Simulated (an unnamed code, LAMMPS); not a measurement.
# Glassy 39BaO-61TiO2 (mol %) (94 atoms): where an added charge goes, part 2 of 5

Does an extra electron or hole in glassy 39BaO-61TiO2 (mol %) (94 atoms) stay spread out, or do the atoms trap it?

unnamed code; Kohn-Sham DFT, PBE, PAW (set soft_1), plane waves.

The cell: 14 Ba, 22 Ti and 58 O. The quench rate of 50 K/ps far exceeds what a furnace or splat quench reaches. The network of bonds at the start is that of the classical potential that made the cell. The Brillouin zone is sampled at Γ only, in a cell whose shortest periodic width is 11 Å. Spin–orbit coupling is left out.

So far. Step 2 (Single point at the start): The r.m.s. force at the start is 0.72 eV/Å.

### Step 3. Relaxation

With the cell held, the atoms are moved downhill towards a nearby minimum.

input.yaml

```yaml
crystal:
  lattice:
    - [11.33512, 0.0, 0.0]
    - [0.0, 11.33512, 0.0]
    - [0.0, 0.0, 11.33512]
  atoms:
    [... the 94 atom lines of step 2 ...]
kpoints:
  mp_grid: { grid: [1, 1, 1] }
hamiltonian:
  xc: pbe
  pseudopotentials: { kind: paw, paw: { folder: soft_1 } }
scf:
  occupations: { method: fermi_dirac, width: 0.025 }
output:
  forces: true
relax:
  f_tol: 0.05
  max_steps: 120
```

Command:

```console
dft run input.yaml --threads 4 --pin off --max-ram 8192MiB --backend cpu --events-out ev --progress --plain --runs-dir out
```

Numbers of over 12 decimals in the logs are rounded to 6 here.

Log:

```text
[...]
Crystal: 94 atoms, lattice volume = 1456.392 Å³
Basis set: ecut = 420 eV, 28425 PW (Γ), exchange–correlation on 160×160×160 points (8 copies of the dense FFT grid, shifted against one another)
Bands: 470, of which v1, the nominal top of the filled ones, is band 376 counted from 1 (375 counted from 0)
Symmetry: 1 space group operations
[...]
k-points: 1
[...]
SCF iter   1: F=—  HF=-171359.955853 eV  |F-HF|=—  |Δ(HF+E_count)|=         —  Δρ=7.36e-2  dr2=3.36e2  ethr=3.10e-3  ⟨swp⟩=9.0  Hψ=2170  notcnv=0  defer=58
[...]
SCF iter  12: F=-171332.650320 eV  HF=-171332.650321 eV  |F-HF|=1.59e-6  |Δ(HF+E_count)|=   4.17e-5  Δρ=4.72e-5  dr2=4.11e-5  ethr=8.31e-9  ⟨swp⟩=3.0  Hψ=1516  notcnv=0
SCF 1 converged in 12 iterations: F = -171332.650320 eV  dr2 = 4.11e-5
[...]
relax step   1: F+E_penalty+E_count = -171332.65031955 eV  Δ(F+E_penalty+E_count) = +0.000e0 eV  max|allowed force component| = 1.926e0 eV/Å  Δτ_max = 0.0000 Å  (12 SCF iters, dr2 threshold 6.25e-5 eV, accepted)
[...]
relax step   2: F+E_penalty+E_count = -171335.63826305 eV  Δ(F+E_penalty+E_count) = -2.988e0 eV  max|allowed force component| = 1.299e0 eV/Å  Δτ_max = 0.1994 Å  (8 SCF iters, dr2 threshold 1.00e-4 eV, accepted)
[...]
relax step   3: F+E_penalty+E_count = -171336.78475371 eV  Δ(F+E_penalty+E_count) = -1.146e0 eV  max|allowed force component| = 9.553e-1 eV/Å  Δτ_max = 0.1949 Å  (8 SCF iters, dr2 threshold 1.00e-4 eV, accepted)
relax step   4: F+E_penalty+E_count = -171337.64413873 eV  Δ(F+E_penalty+E_count) = -8.594e-1 eV  max|allowed force component| = 5.512e-1 eV/Å  Δτ_max = 0.2000 Å  (8 SCF iters, dr2 threshold 1.00e-4 eV, accepted)
relax step   5: F+E_penalty+E_count = -171337.88395583 eV  Δ(F+E_penalty+E_count) = -2.398e-1 eV  max|allowed force component| = 3.676e-1 eV/Å  Δτ_max = 0.2000 Å  (7 SCF iters, dr2 threshold 1.00e-4 eV, accepted)
relax step   6: F+E_penalty+E_count = -171338.08208438 eV  Δ(F+E_penalty+E_count) = -1.981e-1 eV  max|allowed force component| = 3.578e-1 eV/Å  Δτ_max = 0.2000 Å  (8 SCF iters, dr2 threshold 4.50e-5 eV, accepted)
relax step   7: F+E_penalty+E_count = -171338.08136162 eV  Δ(F+E_penalty+E_count) = +7.228e-4 eV  max|allowed force component| = 3.894e-1 eV/Å  Δτ_max = 0.2000 Å  (8 SCF iters, dr2 threshold 5.69e-5 eV, rejected (line search))
relax step   8: F+E_penalty+E_count = -171338.16563895 eV  Δ(F+E_penalty+E_count) = -8.355e-2 eV  max|allowed force component| = 1.034e-1 eV/Å  Δτ_max = 0.0993 Å  (11 SCF iters, accepted)
relax step   9: F+E_penalty+E_count = -171338.17075055 eV  Δ(F+E_penalty+E_count) = -5.112e-3 eV  max|allowed force component| = 1.346e-1 eV/Å  Δτ_max = 0.0593 Å  (11 SCF iters, accepted)
relax step  10: F+E_penalty+E_count = -171338.17503882 eV  Δ(F+E_penalty+E_count) = -4.288e-3 eV  max|allowed force component| = 1.703e-1 eV/Å  Δτ_max = 0.1500 Å  (12 SCF iters, accepted)
relax step  11: F+E_penalty+E_count = -171338.19996299 eV  Δ(F+E_penalty+E_count) = -2.492e-2 eV  max|allowed force component| = 7.239e-2 eV/Å  Δτ_max = 0.0442 Å  (7 SCF iters, dr2 threshold 2.90e-5 eV, accepted)
relax step  12: F+E_penalty+E_count = -171338.24124950 eV  Δ(F+E_penalty+E_count) = -4.129e-2 eV  max|allowed force component| = 2.314e-1 eV/Å  Δτ_max = 0.2000 Å  (13 SCF iters, accepted)
relax step  13: F+E_penalty+E_count = -171338.27930961 eV  Δ(F+E_penalty+E_count) = -3.806e-2 eV  max|allowed force component| = 2.450e-1 eV/Å  Δτ_max = 0.1955 Å  (9 SCF iters, dr2 threshold 9.67e-6 eV, accepted)
relax step  14: F+E_penalty+E_count = -171338.32508001 eV  Δ(F+E_penalty+E_count) = -4.577e-2 eV  max|allowed force component| = 1.882e-1 eV/Å  Δτ_max = 0.0322 Å  (6 SCF iters, dr2 threshold 6.00e-5 eV, accepted)
relax step  15: F+E_penalty+E_count = -171338.28615070 eV  Δ(F+E_penalty+E_count) = +3.893e-2 eV  max|allowed force component| = 4.329e-1 eV/Å  Δτ_max = 0.2000 Å  (9 SCF iters, dr2 threshold 2.09e-5 eV, rejected (line search))
relax step  16: F+E_penalty+E_count = -171338.39014812 eV  Δ(F+E_penalty+E_count) = -6.507e-2 eV  max|allowed force component| = 1.373e-1 eV/Å  Δτ_max = 0.0976 Å  (12 SCF iters, accepted)
relax step  17: F+E_penalty+E_count = -171338.42153759 eV  Δ(F+E_penalty+E_count) = -3.139e-2 eV  max|allowed force component| = 1.557e-1 eV/Å  Δτ_max = 0.1000 Å  (8 SCF iters, dr2 threshold 1.00e-5 eV, accepted)
relax step  18: F+E_penalty+E_count = -171338.43598509 eV  Δ(F+E_penalty+E_count) = -1.445e-2 eV  max|allowed force component| = 1.342e-1 eV/Å  Δτ_max = 0.0650 Å  (8 SCF iters, dr2 threshold 1.29e-5 eV, accepted)
relax step  19: F+E_penalty+E_count = -171338.45872745 eV  Δ(F+E_penalty+E_count) = -2.274e-2 eV  max|allowed force component| = 1.061e-1 eV/Å  Δτ_max = 0.0478 Å  (7 SCF iters, dr2 threshold 1.34e-5 eV, accepted)
relax step  20: F+E_penalty+E_count = -171338.49431097 eV  Δ(F+E_penalty+E_count) = -3.558e-2 eV  max|allowed force component| = 1.303e-1 eV/Å  Δτ_max = 0.1353 Å  (9 SCF iters, dr2 threshold 7.04e-6 eV, accepted)
relax step  21: F+E_penalty+E_count = -171338.53387514 eV  Δ(F+E_penalty+E_count) = -3.956e-2 eV  max|allowed force component| = 2.147e-1 eV/Å  Δτ_max = 0.1909 Å  (9 SCF iters, dr2 threshold 1.06e-5 eV, accepted)
relax step  22: F+E_penalty+E_count = -171338.62010839 eV  Δ(F+E_penalty+E_count) = -8.623e-2 eV  max|allowed force component| = 2.510e-1 eV/Å  Δτ_max = 0.2000 Å  (7 SCF iters, dr2 threshold 4.61e-5 eV, accepted)
relax step  23: F+E_penalty+E_count = -171338.73708981 eV  Δ(F+E_penalty+E_count) = -1.170e-1 eV  max|allowed force component| = 2.184e-1 eV/Å  Δτ_max = 0.1949 Å  (7 SCF iters, dr2 threshold 6.30e-5 eV, accepted)
relax step  24: F+E_penalty+E_count = -171338.81947293 eV  Δ(F+E_penalty+E_count) = -8.238e-2 eV  max|allowed force component| = 2.462e-1 eV/Å  Δτ_max = 0.1950 Å  (7 SCF iters, dr2 threshold 3.61e-5 eV, accepted)
relax step  25: F+E_penalty+E_count = -171338.83419259 eV  Δ(F+E_penalty+E_count) = -1.472e-2 eV  max|allowed force component| = 3.962e-1 eV/Å  Δτ_max = 0.1347 Å  (7 SCF iters, dr2 threshold 4.59e-5 eV, accepted)
relax step  26: F+E_penalty+E_count = -171338.91370759 eV  Δ(F+E_penalty+E_count) = -7.952e-2 eV  max|allowed force component| = 2.427e-1 eV/Å  Δτ_max = 0.0603 Å  (6 SCF iters, dr2 threshold 1.00e-4 eV, accepted)
relax step  27: F+E_penalty+E_count = -171339.01818213 eV  Δ(F+E_penalty+E_count) = -1.045e-1 eV  max|allowed force component| = 2.543e-1 eV/Å  Δτ_max = 0.2000 Å  (8 SCF iters, dr2 threshold 2.21e-5 eV, accepted)
relax step  28: F+E_penalty+E_count = -171339.10798126 eV  Δ(F+E_penalty+E_count) = -8.980e-2 eV  max|allowed force component| = 3.992e-1 eV/Å  Δτ_max = 0.1970 Å  (8 SCF iters, dr2 threshold 2.43e-5 eV, accepted)
relax step  29: F+E_penalty+E_count = -171339.18848459 eV  Δ(F+E_penalty+E_count) = -8.050e-2 eV  max|allowed force component| = 3.740e-1 eV/Å  Δτ_max = 0.1929 Å  (7 SCF iters, dr2 threshold 1.00e-4 eV, accepted)
relax step  30: F+E_penalty+E_count = -171339.26833744 eV  Δ(F+E_penalty+E_count) = -7.985e-2 eV  max|allowed force component| = 2.031e-1 eV/Å  Δτ_max = 0.0602 Å  (6 SCF iters, dr2 threshold 1.00e-4 eV, accepted)
relax step  31: F+E_penalty+E_count = -171339.37523694 eV  Δ(F+E_penalty+E_count) = -1.069e-1 eV  max|allowed force component| = 2.254e-1 eV/Å  Δτ_max = 0.2000 Å  (9 SCF iters, dr2 threshold 1.22e-5 eV, accepted)
relax step  32: F+E_penalty+E_count = -171339.38248562 eV  Δ(F+E_penalty+E_count) = -7.249e-3 eV  max|allowed force component| = 2.446e-1 eV/Å  Δτ_max = 0.1395 Å  (8 SCF iters, dr2 threshold 1.50e-5 eV, accepted)
relax step  33: F+E_penalty+E_count = -171339.41789918 eV  Δ(F+E_penalty+E_count) = -3.541e-2 eV  max|allowed force component| = 2.003e-1 eV/Å  Δτ_max = 0.0651 Å  (6 SCF iters, dr2 threshold 5.98e-5 eV, accepted)
relax step  34: F+E_penalty+E_count = -171339.36695059 eV  Δ(F+E_penalty+E_count) = +5.095e-2 eV  max|allowed force component| = 3.241e-1 eV/Å  Δτ_max = 0.2000 Å  (9 SCF iters, dr2 threshold 2.69e-5 eV, rejected (line search))
relax step  35: F+E_penalty+E_count = -171339.44628108 eV  Δ(F+E_penalty+E_count) = -2.838e-2 eV  max|allowed force component| = 1.078e-1 eV/Å  Δτ_max = 0.0743 Å  (12 SCF iters, accepted)
relax step  36: F+E_penalty+E_count = -171339.42830174 eV  Δ(F+E_penalty+E_count) = +1.798e-2 eV  max|allowed force component| = 9.726e-2 eV/Å  Δτ_max = 0.1000 Å  (9 SCF iters, dr2 threshold 3.36e-6 eV, rejected (line search))
[...]
relax step  37: F+E_penalty+E_count = -171339.45123349 eV  Δ(F+E_penalty+E_count) = -4.952e-3 eV  max|allowed force component| = 3.393e-2 eV/Å  Δτ_max = 0.0387 Å  (11 SCF iters, accepted)
SCF converged after 11 iterations
Free energy (F): -171339.451233 eV
[...]
Internal energy: -171339.451233 eV  (E = F + TS)
E sigma→0 (E₀):  -171339.451233 eV
Fermi energy:    8.337699 eV
[...]
--- Forces (eV/Å), atoms counted from 1 ---
  atom   1  Ba    -0.00505633     0.00259133     0.00563600
  atom   2  Ba     0.00228123     0.00620594     0.00060750
  atom   3  Ba    -0.00585131     0.00161935     0.00444557
  atom   4  Ba    -0.01390418     0.00036171    -0.01156191
  atom   5  Ba     0.01228203     0.01489594    -0.00638399
  atom   6  Ba     0.01316249    -0.01727873    -0.00119808
  atom   7  Ba    -0.00904175     0.00047165     0.00973473
  atom   8  Ba    -0.00006854    -0.00951906    -0.01431507
  atom   9  Ba     0.01555557    -0.02213750    -0.01406688
  atom  10  Ba     0.01357486    -0.00865364    -0.00584226
  atom  11  Ba     0.01264880     0.00731048     0.00677261
  atom  12  Ba    -0.00745952     0.00770366     0.00218344
  atom  13  Ba    -0.01608162    -0.01093993    -0.00366750
  atom  14  Ba     0.00241674     0.01375106     0.00719995
[...]
atom  93  O     -0.00264153    -0.00314988    -0.02385388
  atom  94  O     -0.00792289    -0.00012235    -0.00935863
  max |Σ_I F_I| component: 2.56e-5 eV/Å
--- Relaxed structure (37 steps of the walk, 33 accepted, 0 SCFs on fresh bases) ---
  F+E_penalty+E_count = -171339.45123349 eV   max|allowed force component| = 3.393e-2 eV/Å
  atoms:
    - { symbol: Ba, position: [0.676374, 0.901163, 0.905557] }
    - { symbol: Ba, position: [0.723992, 0.173017, 0.129921] }
    - { symbol: Ba, position: [0.179213, 0.145366, 0.250474] }
    - { symbol: Ba, position: [1.005026, 0.658404, 0.247244] }
[...]
- { symbol: O, position: [0.942015, 0.056879, 0.191080] }
```

It took 9.6 min on 4 threads of Arm Neoverse V2, shared host; peak memory 2.3 GiB; 37 min of CPU time.

The relaxation converged after 37 steps, 6.80 eV below its start, with a largest force component of 0.034 eV/Å.

### Step 4. Single point at the relaxed geometry

One more single point at the end of the walk gives the fuller output and checks the residual forces.

input.yaml

```yaml
crystal:
  lattice:
    - [11.33512, 0.0, 0.0]
    - [0.0, 11.33512, 0.0]
    - [0.0, 0.0, 11.33512]
  atoms:
    - { symbol: Ba, position: [0.67637, 0.90116, 0.90556] }
    - { symbol: Ba, position: [0.72399, 0.17302, 0.12992] }
    - { symbol: Ba, position: [0.17921, 0.14537, 0.25047] }
    - { symbol: Ba, position: [0.00503, 0.6584, 0.24724] }
    - { symbol: Ba, position: [0.25353, 0.72321, 0.83664] }
    - { symbol: Ba, position: [0.13932, 0.19649, 0.63135] }
    [... 82 atom lines left out ...]
    - { symbol: O, position: [0.3285, 0.7955, 0.05473] }
    - { symbol: O, position: [0.31824, 0.20035, 0.06321] }
    - { symbol: O, position: [0.02247, 0.41364, 0.24817] }
    - { symbol: O, position: [0.56513, 0.73947, 0.58147] }
    - { symbol: O, position: [0.09138, 0.90871, 0.67583] }
    - { symbol: O, position: [0.94202, 0.05688, 0.19108] }
kpoints:
  mp_grid: { grid: [1, 1, 1] }
hamiltonian:
  xc: pbe
  pseudopotentials: { kind: paw, paw: { folder: soft_1 } }
scf:
  occupations: { method: fermi_dirac, width: 0.025 }
output:
  forces: true
  stress: true
  populations: true
  dos:
    method: { smearing: { sigma: 0.15 } }
    de: 0.1
    projected: { site_lists: { Ba: [Ba], O: [O], Ti: [Ti] } }
  eigenvalues: true
  write_density: true
  write_potential: true
  volumetric_format: npy
```

Log:

```text
[...]
Crystal: 94 atoms, lattice volume = 1456.392 Å³
Basis set: ecut = 420 eV, 28425 PW (Γ), exchange–correlation on 160×160×160 points (8 copies of the dense FFT grid, shifted against one another)
Bands: 470, of which v1, the nominal top of the filled ones, is band 376 counted from 1 (375 counted from 0)
Symmetry: 1 space group operations
[...]
k-points: 1
[...]
SCF iter   1: F=—  HF=-171359.674346 eV  |F-HF|=—  |Δ(HF+E_count)|=         —  Δρ=5.00e-2  dr2=9.37e1  ethr=3.10e-3  ⟨swp⟩=7.0  Hψ=1998  notcnv=0  defer=34
[...]
SCF iter  12: F=-171339.451227 eV  HF=-171339.451227 eV  |F-HF|=3.20e-9  |Δ(HF+E_count)|=   1.17e-7  Δρ=1.29e-6  dr2=2.68e-8  ethr=1.33e-11  ⟨swp⟩=19.0  Hψ=3960  notcnv=0
SCF 1 converged in 12 iterations: F = -171339.451227 eV  dr2 = 2.68e-8
[...]
SCF converged after 12 iterations
Free energy (F): -171339.451227 eV
[...]
Internal energy: -171339.451227 eV  (E = F + TS)
E sigma→0 (E₀):  -171339.451227 eV
Fermi energy:    8.337668 eV
[...]
--- Forces (eV/Å), atoms counted from 1 ---
  atom   1  Ba    -0.00492333     0.00280610     0.00504649
  atom   2  Ba     0.00273653     0.00608997     0.00079629
  atom   3  Ba    -0.00577168     0.00180254     0.00462009
  atom   4  Ba    -0.01415547     0.00034749    -0.01144526
  atom   5  Ba     0.01182422     0.01454717    -0.00686191
  atom   6  Ba     0.01319304    -0.01697373    -0.00125150
  atom   7  Ba    -0.00921836     0.00000957     0.00944266
  atom   8  Ba    -0.00026862    -0.00956639    -0.01437757
  atom   9  Ba     0.01545353    -0.02164561    -0.01471610
  atom  10  Ba     0.01322405    -0.00834020    -0.00627057
  atom  11  Ba     0.01301497     0.00796458     0.00615640
  atom  12  Ba    -0.00731331     0.00770995     0.00202499
  atom  13  Ba    -0.01589115    -0.01109481    -0.00359725
  atom  14  Ba     0.00219771     0.01382878     0.00696196
[...]
atom  93  O     -0.00271421    -0.00256113    -0.02550651
  atom  94  O     -0.00794343    -0.00026401    -0.00996049
  max |Σ_I F_I| component: 5.23e-5 eV/Å
--- Stress (GPa, compression-positive) ---
        0.843435      -0.176138      -0.924500
       -0.176138       0.532753      -0.211220
       -0.924500      -0.211220       0.116536
  P = ⅓ Tr σ = 0.4976 GPa (4.976 kbar)
--- Band table (eV) ---
[...]
--- Löwdin populations: 94 sites ---
  site symbol       q [e]
     0     Ba      8.2271
     1     Ba      8.2201
     2     Ba      8.2056
[...]
93      O      6.8225
  spilling = 0.007275 (of n_electrons = 752.000000)
```

Elapsed: 34 s, on 4 threads; peak memory 2.3 GiB; 2.2 min of CPU time.

The run gave:

```yaml
free_energy: -171339.4512 eV
free_energy_per_atom: -1822.7601 eV/atom
scf_cycles: 12
pressure: 0.4976 GPa
r_m_s_force_component: 0.01054 eV/Å
longest_force: 0.04027 eV/Å
fermi_energy: 8.338 eV
spacing_of_highest_filled_and_lowest_empty_level: 2.39 eV
spilling_of_the_projection: 0.007275
```

Löwdin charges by element (they lack the spilled electrons, 0.058 e an atom on average):

```
element  coordination  atoms  mean charge (e)  spread  least    most
     Ba           all     14             1.79  0.0071   1.77    1.80
      O           all     58           -0.824  0.0776  -1.06  -0.615
     Ti           all     22             1.28  0.0418   1.21    1.37
```

Density of states as counts of states in windows of 1 eV (from the Fermi level), total and the larger projections:

```
from (eV)  to (eV)  total   O p  Ti d   O s  Ba p
      -18      -17   81.6   0.2   4.6  71.1   1.2
      -17      -16    5.8   0.0   0.2   5.1   0.2
      -16      -14    0.0   0.0   0.0   0.0   0.0
      -14      -13    0.1   0.0   0.0   0.0   0.1
      -13      -12   36.2   1.4   0.2   0.7  33.7
      -12      -11   47.7   1.7   0.3   1.2  44.4
      -11       -6    0.0   0.0   0.0   0.0   0.0
       -6       -5   43.9  31.3   9.9   0.2   0.2
       -5       -4   97.6  73.4  18.9   0.5   1.0
       -4       -3   95.4  78.4  11.4   0.8   1.1
       -3       -2   90.3  82.0   4.7   0.4   0.9
       -2       -1   20.8  19.3   0.7   0.0   0.2
       -1        0    0.0   0.0   0.0   0.0   0.0
        0        1    0.1   0.0   0.1   0.0   0.0
        1        2   35.6   4.1  29.6   0.3   0.0
        2        3   77.0  12.6  56.4   1.2   0.1
```

Between -26 and -18 eV lie 29 more states.

The stored curve holds about 548 of the 752 electrons; the rest, give or take the few that broadening carries across the Fermi level, lie in deeper levels below its range.

The levels nearest the highest filled one (over half full), pooled over k-points and spins:

```
level less the highest filled one (eV)  occupation
                                -0.606           2
                                -0.540           2
                                -0.481           2
                                -0.445           2
                                -0.364           2
                                     0           2
                                  2.39           0
                                  2.52           0
                                  2.58           0
                                  2.61           0
                                  2.66           0
                                  2.75           0
```

Valence density in the ac plane at fractional y = 0.386, with atoms of Ba and Ti and O within 0.2 Å of it. It is the smooth field of the valence electrons, not physical close to the nuclei.

Ten steps, logarithmic in the rise over the least value, from '0' (0 e/Å³) to '9' (10 e/Å³), each cell a mean:
```
11234422110000011123555431111111
00134434442100000024555531111000
00012346764210000013455421000000
00001246775332111111232210000000
00000123445776333211011100000000
00000001237998533210000000000000
00000001135887422110000111000000
11100002355543111000002333310011
55310013688641000000024555531134
87521013688631000000135544542257
87521012455421000000135544542247
55321111235531100000013555431134
56642222368873110000011232210013
89973333479984110001232111000014
89973333357762100013565310000014
56642111124432100024676321000012
55421000146764200013454311000024
77631000258985210001222221110135
77521000136764210000011234431135
44310000013332222210001367753345
63211000000112346542101367754788
74333210000001468863101234435899
53455310000001368863211111223688
23454321000000234533333311112333
```
Columns run along a (11.3 Å), rows up along c (11.3 Å). Atoms in or near the plane, at fractional coordinates: Ba at (0.77, 0.58), Ti at (0.95, 0.10), Ti at (0.37, 0.76), Ti at (0.34, 0.44), Ti at (0.05, 0.41), O at (0.01, 0.58), O at (0.52, 0.08), O at (0.35, 0.26), O at (0.31, 0.62).

Electrostatic potential energy in the ac plane at fractional y = 0.386, with atoms of Ba and Ti and O within 0.2 Å of it. With pseudopotentials it is smooth inside the atoms' cores, unlike the true potential.

Ten even steps from '0' (-35 eV) to '9' (13 eV), each cell a mean:
```
99865578999999999986311478999999
99864468789999999985200368999999
99887774138999999987433578999999
99999984226667899998777889999999
99999999764112689999988999999999
99999999961000489999999999999999
99999999973101589999999988999999
99999999965556899999998766789999
67999999500489999999985100268998
01799999500499999999872000048972
02799999866799999999873000048972
56889999864468999999986322478997
43358998620015899999998877889987
00016898510004899999999999999984
00016898731136899999657999999984
42358999986678999998324899999987
65789999985248999999767889999998
11599999971016999999998899999995
22699999995248999999999988899986
68999999999888889999999942278655
37999999999988875689999952265200
16899999999999830049999998884000
37867999999999951159888999986211
78877889999999998788766789998766
```
Columns run along a (11.3 Å; values clipped at the 3rd and 97th percentile), rows up along c (11.3 Å). Atoms in or near the plane, at fractional coordinates: Ba at (0.77, 0.58), Ti at (0.95, 0.10), Ti at (0.37, 0.76), Ti at (0.34, 0.44), Ti at (0.05, 0.41), O at (0.01, 0.58), O at (0.52, 0.08), O at (0.35, 0.26), O at (0.31, 0.62).

The highest filled and lowest empty levels differ by 2.39 eV (at Γ alone); a semilocal functional tends to put such gaps too low. In a disordered cell it changes from sample to sample, and tail or defect levels can set it. Mean Löwdin charges: Ba +1.79, O -0.82, Ti +1.28 e (they miss 0.73 % of the electrons, so they add up to more than the cell's charge). The largest share in the top eV of filled states is O p (95 % of the projected weight), and in the lowest eV of empty states Ti d (85 % of the projected weight).

[end of part 2 of 5]

[Logs are printed without paths, hosts, clocks, repeated set-up lines and the standing remarks that a program may print on its own settings, such as how far it seeks lower states.]

[Hosts, paths, dates, database ids (printed as entryN), source tags and the programs' standing remarks are cut or masked in the printed files.]
